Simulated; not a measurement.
**LaGaO3 (R-3c): the dielectric response by several routes**

Aim: the electronic dielectric constant of LaGaO3 (R-3c) by perturbation theory, a sum over states and the RPA step of G0W0.

Program: an electronic-structure code. Level of theory: linear response on LDA, plane waves, PAW. Results are calculated unless marked as measured.

## (1) The structure

Symmetry: R-3c, No. 167, trigonal system. Conventional cell: a = 5.543 Å, b = 5.543 Å, c = 13.433 Å, α = 90.00°, β = 90.00°, γ = 120.00°. Nearest to La lie 12 O at 2.47 to 3.08 Å. Nearest to Ga lie 6 O at 1.98 Å. O has 2 Ga at 1.98 Å and 4 La at 2.47 to 3.08 Å nearest. Farther neighbours and most contacts between anions are not listed.

The cell and positions come from the Crystallography Open Database and are kept as given unless a step says otherwise. Spin-orbit coupling is left out unless a step names it. The default PAW set here is soft_2. Its files were made with PBE.

## (2) Response to a homogeneous field

The response to a uniform field gives ε∞, a yardstick for the screening that GW builds on its mesh.

This step: dielectric response by perturbation theory, LDA, plane waves, PAW.

File input.yaml:

```yaml
crystal:
  lattice:
    - [2.77145, 1.6000974035, 4.4776]
    - [-2.77145, 1.6000974035, 4.4776]
    - [0.0, -3.2001948071, 4.4776]
  atoms:
    - { symbol: La, position: [0.25, 0.25, 0.25] }
    - { symbol: La, position: [0.75, 0.75, 0.75] }
    - { symbol: Ga, position: [0.0, 0.0, 0.0] }
    - { symbol: Ga, position: [0.5, 0.5, 0.5] }
    - { symbol: O, position: [0.8048, 0.6952, 0.25] }
    - { symbol: O, position: [0.25, 0.8048, 0.6952] }
    - { symbol: O, position: [0.6952, 0.25, 0.8048] }
    - { symbol: O, position: [0.1952, 0.3048, 0.75] }
    - { symbol: O, position: [0.75, 0.1952, 0.3048] }
    - { symbol: O, position: [0.3048, 0.75, 0.1952] }
kpoints:
  mp_grid: { grid: [6, 6, 6] }
hamiltonian:
  xc: lda
scf:
  occupations: { method: fixed }
dielectric: {}
```

Run with:

```sh
dft run input.yaml --threads 3 --pin off --max-ram 92160MiB --backend cuda --events-out ev --progress --plain --runs-dir out --devices 1 --max-vram 13GiB
```

Numbers of over 12 decimals in the logs are rounded to 6 here.

The log of the run:

```text
GPUs: using 1 of 1 available (devices: 1).
Engine: dft, x86_64-unknown-linux-gnu
Pseudopotentials: kind: paw
Pseudopotential: La, paw, valence charge 11, recommended cutoff 420 eV (normal), La.paw
Pseudopotential: Ga, paw, valence charge 13, recommended cutoff 420 eV (normal), Ga.paw
Pseudopotential: O, paw, valence charge 6, recommended cutoff 420 eV (normal), O.paw
Functional definition: SPW92
  exchange = slater_x
  correlation = pw_c
device memory: the entry about to start is reckoned to put 3.0 GiB on a device that reports 22.6 GiB free (of which the cap on the GPU budget leaves the run 13.0 GiB)
GPU FFT provider: cuFFT
GPU libraries: cuBLAS 13.8.2, cuFFT 12.4.0, cuSOLVER 12.3.4
Crystal: 10 atoms, lattice volume = 119.138 Å³
Basis set: ecut = 420 eV, 2319 PW (Γ), exchange–correlation on 80×80×80 points (8 copies of the dense FFT grid, shifted against one another)
Bands: 52, of which v1, the nominal top of the filled ones, is band 42 counted from 1 (41 counted from 0)
Symmetry: 12 space group operations
k-points: 68 of 216 (irreducible under 2 space group operations, time reversal used)
Non-local potential: La, projectors of the file, l = 0: 3, l = 1: 2, l = 2: 2, l = 3: 3
Non-local potential: Ga, projectors of the file, l = 0: 2, l = 1: 2, l = 2: 3, l = 3: 1
Non-local potential: O, projectors of the file, l = 0: 2, l = 1: 2, l = 2: 1
PAW form: soft (Blöchl's): semilocal exchange-correlation on the pseudo side does not see the compensation charge
PAW frozen core: La, regenerated for the run's functional, and the local potential with it (the file was generated under x = pbe(κ = 0.804, μ = 0.219515), c = pbe(β = 0.066725))
PAW frozen core: Ga, regenerated for the run's functional, and the local potential with it (the file was generated under x = pbe(κ = 0.804, μ = 0.219515), c = pbe(β = 0.066725))
PAW frozen core: O, regenerated for the run's functional, and the local potential with it (the file was generated under x = pbe(κ = 0.804, μ = 0.219515), c = pbe(β = 0.066725))
PAW one-centre angular grid: La, 590 points (default); XC on 64 Gauss nodes
PAW one-centre angular grid: Ga, 590 points (default); XC on 64 Gauss nodes
PAW one-centre angular grid: O, 110 points (default); XC on 64 Gauss nodes
Initial density: superposition of atomic densities (neutral atoms: chi_scale 0, normalization atom), corrected by the library's trained network
Initial wavefunctions: pseudopotential atomic-orbital guess
GPU buffer pool allocated for 64000 grid points (all kernels)
GPU transforms: local potential and band sums: pruned to the plane-wave sphere, on 40×40×40
Functional: x = slater, c = lda
SCF iter   1: F=—  HF=-22910.690482 eV  |F-HF|=—  |Δ(HF+E_count)|=         —  Δρ=1.97e-2  dr2=4.17e-1  ethr=1.77e-3  ⟨swp⟩=3.2  Hψ=12540  notcnv=0  defer=169
preconditioner: auto → Resta (q_TF=auto, 2.574 Å⁻¹)  ε∞=6.0  [insulator: Δε(μ)=3.322 eV  Ē_g=13.977 eV  n_scr=26 (ndim 8)  ℏωp=31.2 eV  f_vac=0.000  ε∞_Penn≈6.0]
SCF iter   2: F=—  HF=-22910.590445 eV  |F-HF|=—  |Δ(HF+E_count)|=   1.00e-1  Δρ=5.25e-3  dr2=1.12e-2  ethr=4.97e-4  ⟨swp⟩=2.9  Hψ=7444  notcnv=0  defer=434
SCF iter   3: F=—  HF=-22910.587665 eV  |F-HF|=—  |Δ(HF+E_count)|=   2.78e-3  Δρ=2.31e-3  dr2=3.17e-3  ethr=1.33e-5  ⟨swp⟩=3.0  Hψ=6585  notcnv=0  defer=531
SCF iter   4: F=—  HF=-22910.587052 eV  |F-HF|=—  |Δ(HF+E_count)|=   6.13e-4  Δρ=6.62e-4  dr2=2.10e-4  ethr=3.77e-6  ⟨swp⟩=2.2  Hψ=5490  notcnv=0  defer=541
SCF iter   5: F=—  HF=-22910.586792 eV  |F-HF|=—  |Δ(HF+E_count)|=   2.61e-4  Δρ=1.32e-4  dr2=1.29e-5  ethr=2.50e-7  ⟨swp⟩=2.3  Hψ=6138  notcnv=0  defer=240
SCF iter   6: F=—  HF=-22910.586889 eV  |F-HF|=—  |Δ(HF+E_count)|=   9.75e-5  Δρ=2.36e-5  dr2=5.09e-7  ethr=1.53e-8  ⟨swp⟩=2.9  Hψ=6615  notcnv=0  defer=125
SCF iter   7: F=—  HF=-22910.586889 eV  |F-HF|=—  |Δ(HF+E_count)|=   4.85e-9  Δρ=4.90e-6  dr2=2.13e-8  ethr=6.06e-10  ⟨swp⟩=2.0  Hψ=5537  notcnv=0  defer=126
SCF iter   8: F=—  HF=-22910.586889 eV  |F-HF|=—  |Δ(HF+E_count)|=   3.34e-9  Δρ=8.14e-7  dr2=7.68e-10  ethr=2.53e-11  ⟨swp⟩=2.2  Hψ=5047  notcnv=0  defer=128
SCF iter   9: F=-22910.586889 eV  HF=-22910.586889 eV  |F-HF|=1.09e-11  |Δ(HF+E_count)|=  2.55e-11  Δρ=1.76e-7  dr2=3.75e-11  ethr=1.00e-12  ⟨swp⟩=10.2  Hψ=14004  notcnv=0
SCF 1 converged in 9 iterations: F = -22910.586889 eV  dr2 = 3.75e-11
  greatest PAW one-centre occupation: 0.998 electrons in one spin orbital (limit 2), on the Ga atom at site 2 (counted from 0), in its partial waves of l = 2
the response reads at least the filled bands of the reference SCF and the lowest empty band at each k-point, and that SCF's band table does not vouch for those bands. The notice of the band table in this run's record says why
device memory: the entry about to start is reckoned to put 0.8 GiB on a device that reports 21.4 GiB free (of which the cap on the GPU budget leaves the run 12.9 GiB)
NSCF: frozen V_eff on 1 k-points
device memory: the entry about to start is reckoned to put 0.8 GiB on a device that reports 21.4 GiB free (of which the cap on the GPU budget leaves the run 12.9 GiB)
NSCF: frozen V_eff on 1 k-points
device memory: the entry about to start is reckoned to put 0.8 GiB on a device that reports 21.4 GiB free (of which the cap on the GPU budget leaves the run 12.9 GiB)
NSCF: frozen V_eff on 1 k-points
device memory: the entry about to start is reckoned to put 0.8 GiB on a device that reports 21.4 GiB free (of which the cap on the GPU budget leaves the run 12.9 GiB)
NSCF: frozen V_eff on 1 k-points
device memory: the entry about to start is reckoned to put 0.8 GiB on a device that reports 21.4 GiB free (of which the cap on the GPU budget leaves the run 12.9 GiB)
NSCF: frozen V_eff on 1 k-points
device memory: the entry about to start is reckoned to put 0.1 GiB (of the 0.2 GiB reckoned in all, the device holds 0.1 GiB already) on a device that reports 21.4 GiB free (of which the cap on the GPU budget leaves the run 12.9 GiB)
device memory: the entry about to start is reckoned to put 2.4 GiB (of the 2.6 GiB reckoned in all, the device holds 0.1 GiB already) on a device that reports 21.4 GiB free (of which the cap on the GPU budget leaves the run 12.9 GiB)
DFPT response loops at Γ: preconditioner auto → none (the input reference at scf.mixing.eps_inf says where Resta's filter doesn't serve); β = 0.50; Broyden in place of MSR1
SCF converged after 9 iterations
Free energy (F): -22910.586889 eV
Harris-Foulkes:  -22910.586889 eV  (|F-HF|=1.09e-11)
Internal energy: -22910.586889 eV  (E = F + TS)
E sigma→0 (E₀):  -22910.586889 eV
Fermi energy:    10.735074 eV
--- Per-component energies (eV) ---
  E_band       = 91.095280
  E_kinetic    = 1664.275405
  E_local      = -5973.314798  (includes V_loc(G=0)·N_el)
  E_nonlocal   = 1370.857450
  E_hartree    = 2611.182124
  E_xc         = -849.336130
  E_vxc        = -972.359426  (∫ρ·V_xc dr)
  E_paw        = -15218.525096  (= ΣΔE_a)
  E_vpaw       = -1220.742399  (= ΣTr[D̂ρ^β])
  E_aug_tail   = 0.014585  (compensation charges beyond the density's cutoff)
  E_ewald      = -6520.424351
  E_core_change = 4.683921  (= ΣΔE_core)
  E_smearing   = -0.000000  (= −TS)
  E_closure    = -0.000000  (closes the sum)
  Σ components = -22910.586889   (vs F -22910.586889, Δ=0.00e0)
--- Band table (eV; the first three rows and the last of 68) ---
  k-point 0: bands = [... 38 lower, 10.4500, 10.5415, 10.5415, 10.5858, 14.2340, 14.8577, 14.8577, 15.2060, ... 6 higher]
  k-point 1: bands = [... 38 lower, 10.3728, 10.4406, 10.5029, 10.5631, 14.6371, 14.9393, 14.9612, 15.1887, ... 6 higher]
  k-point 2: bands = [... 38 lower, 10.3253, 10.3559, 10.5613, 10.5668, 15.0753, 15.0973, 15.1572, 15.1651, ... 6 higher]
  k-point 67: bands = [... 38 lower, 10.2058, 10.2058, 10.2058, 10.2058, 15.2007, 15.2007, 15.2173, 15.2173, ... 6 higher]
--- Dielectric response (ions clamped): 2 representative field directions + reference, on 68 of 216 k-points (Σ response iterations 17) ---
  k mesh reduced under 2 symmetry operations, with k and −k counted as one. Each operation leaves every solved perturbation unchanged. A smaller set is not considered because the run solves the response to a homogeneous field
  ε∞ (high-frequency dielectric tensor):
        5.213008     0.000000     0.000000
        0.000000     5.213008     0.000000
        0.000000     0.000000     5.016650
  Born effective charges Z* (e; rows j = field, columns β = displacement):
    site 0:
         4.44194    0.00000    0.00000
        -0.00000    4.44194    0.00000
         0.00000    0.00000    4.06776
    site 1:
         4.44194    0.00000    0.00000
        -0.00000    4.44194    0.00000
         0.00000    0.00000    4.06776
    site 2:
         3.38182   -0.10225   -0.00000
         0.10225    3.38182    0.00000
         0.00000    0.00000    3.27254
    site 3:
         3.38182    0.10225    0.00000
        -0.10225    3.38182    0.00000
        -0.00000    0.00000    3.27254
    site 4:
        -2.55401   -0.00000   -0.00000
        -0.00000   -2.66183   -0.23123
        -0.00000   -0.23858   -2.44677
    site 5:
        -2.63487   -0.04668    0.20025
        -0.04668   -2.58097    0.11562
         0.20662    0.11929   -2.44677
    site 6:
        -2.63487    0.04668   -0.20025
         0.04668   -2.58097    0.11562
        -0.20662    0.11929   -2.44677
    site 7:
        -2.55401   -0.00000   -0.00000
        -0.00000   -2.66183   -0.23123
        -0.00000   -0.23858   -2.44677
    site 8:
        -2.63487   -0.04668    0.20025
        -0.04668   -2.58097    0.11562
         0.20662    0.11929   -2.44677
    site 9:
        -2.63487    0.04668   -0.20025
         0.04668   -2.58097    0.11562
        -0.20662    0.11929   -2.44677
  Z* charge neutrality: 2.076e-6 e pre-enforcement
  k-mesh period / interband length: 33.0 Å / 1.57 Å = 21.08 at k = (0.0000, 0.0000, 0.0000), direct gap 3.648 eV — 14 or more, which is no proof of convergence
```

The job ended after 47 s (1 × NVIDIA H100 80GB HBM3 (shared by 6 runs) with 3 threads of AMD EPYC 7R13 (Zen 3), shared host; peak memory 2.2 GiB; 1.8 min of CPU time).

One over ε∞ averages 0.19, somewhat under the quarter of exact exchange in PBE0.

High-frequency dielectric tensor:

```
5.21 0.00 0.00
0.00 5.21 0.00
0.00 0.00 5.02
```

Born effective charge (e), principal values of the symmetric part by kind of site:

```tsv
atom	atoms with these values	low	middle	high	mean
La1	2	4.07	4.44	4.44	4.32
Ga3	2	3.27	3.38	3.38	3.35
O5	6	-2.81	-2.55	-2.30	-2.55
```

In full for La1:

```
4.44 0.00 0.00
0.00 4.44 0.00
0.00 0.00 4.07
```

## (3) Independent-particle spectrum

The independent-particle spectrum shows where the oscillator strength lies, before excitons and local fields.

This step: independent-particle optics on LDA, plane waves, PAW.

input.yaml: that of step 2 with these lines changed.

```diff
@@ -22,2 +22,4 @@
   occupations: { method: fixed }
-dielectric: {}
+  n_extra_bands: 81
+output:
+  optics: { e_range: [0, 25], de: 0.1, sigma: 0.2 }
```

The log of the run:

```text
[...]
GPUs: using 1 of 1 available (devices: 1).
[...]
GPU FFT provider: cuFFT
GPU libraries: cuBLAS 13.8.2, cuFFT 12.4.0, cuSOLVER 12.3.4
Crystal: 10 atoms, lattice volume = 119.138 Å³
Basis set: ecut = 420 eV, 2319 PW (Γ)
Bands: 123, of which v1, the nominal top of the filled ones, is band 42 counted from 1 (41 counted from 0)
Symmetry: 12 space group operations
[...]
k-points: 32 of 216
[...]
GPU buffer pool allocated for 64000 grid points (all kernels)
[...]
SCF iter   1: F=—  HF=-22910.690537 eV  |F-HF|=—  |Δ(HF+E_count)|=         —  Δρ=1.97e-2  dr2=4.19e-1  ethr=1.77e-3  ⟨swp⟩=4.0  Hψ=13616  notcnv=0  defer=2378
[...]
SCF iter   9: F=-22910.586883 eV  HF=-22910.586883 eV  |F-HF|=7.28e-12  |Δ(HF+E_count)|=  9.82e-11  Δρ=6.04e-8  dr2=2.64e-12  ethr=1.00e-12  ⟨swp⟩=11.2  Hψ=29309  notcnv=0
SCF 1 converged in 9 iterations: F = -22910.586883 eV  dr2 = 2.64e-12
[...]
Optics k sum: 0 of 32 k-points
Optics k sum: 2 of 32 k-points
[...]
Optics k sum: 32 of 32 k-points
[...]
SCF converged after 9 iterations
Free energy (F): -22910.586883 eV
[...]
Internal energy: -22910.586883 eV  (E = F + TS)
E sigma→0 (E₀):  -22910.586883 eV
Fermi energy:    10.735074 eV
[...]
--- Band table (eV; the first three rows and the last of 32) ---
  k-point 0: bands = [... 38 lower, 10.4500, 10.5415, 10.5415, 10.5858, 14.2340, 14.8577, 14.8577, 15.2060, ... 77 higher]
  k-point 1: bands = [... 38 lower, 10.3728, 10.4406, 10.5029, 10.5631, 14.6371, 14.9393, 14.9612, 15.1887, ... 77 higher]
  k-point 2: bands = [... 38 lower, 10.3253, 10.3559, 10.5613, 10.5668, 15.0753, 15.0973, 15.1572, 15.1651, ... 77 higher]
  k-point 31: bands = [... 38 lower, 10.2058, 10.2058, 10.2058, 10.2058, 15.2007, 15.2007, 15.2173, 15.2173, ... 77 higher]
```

The job ended after 76 s (1 × NVIDIA H100 80GB HBM3 (shared by 6 runs) with 3 threads; peak memory 2.6 GiB).

Numbers from this step:

```
ε∞ without local fields (xx, yy, zz)                                   : 5.378, 5.378, 5.180
electrons in the f-sum (xx, yy, zz)                                    : 50.74, 50.74, 50.54
bands in the explicit sum (the static value is completed to all bands) : 123
```

The sum gives ε∞ = 5.38 and 5.18 without local fields.

The ε₂ has structure finer than the step of the table below, so its rows give means over 1 eV, whole bins alone (the curve runs from 0 to 25 eV). Peaks (eV: height): xx=yy 5.3: 5.41, 7.3: 9.07, 14.5: 2.80, 20.3: 3.91; zz 7.2: 8.03, 14.2: 3.02, 20.0: 4.32.

Independent particles, no local fields, Gaussian width 0.2 eV. The ε₂ by photon energy; means over each step:

```tsv
photon energy (eV)	xx=yy	zz
2	0	0
3	4.2e-4	0.00377
4	0.726	0.939
5	4.68	3.89
6	4.38	4.63
7	7.59	7.16
8	7.35	6.61
9	5.24	4.40
10	3.44	2.74
11	3.05	2.97
12	2.07	2.07
13	1.68	1.61
14	2.28	2.77
15	2.15	2.12
16	1.25	1.22
17	1.50	1.53
18	2.56	2.34
19	2.40	2.86
20	3.39	3.84
21	3.27	3.66
22	1.89	1.83
23	0.805	0.731
24	0.798	0.763
```

(Continued in part 2 of 2.)

[Paths, hosts, dates, memory and timing lines, banners, echoed tables and standing remarks are left out of the program output.]

[Logs are printed without paths, hosts, clocks, repeated set-up lines and the standing remarks that a program may print on its own settings, such as how far it seeks lower states.]

[Runs of the session that timed out or met a known fault of the program may be left out.]

[Cells called generated may have been cut or substituted from an entry of the Crystallography Open Database or the Materials Project.]

[Hosts, paths, dates, database ids (printed as entryN), source tags and the programs' standing remarks are cut or masked in the printed files.]
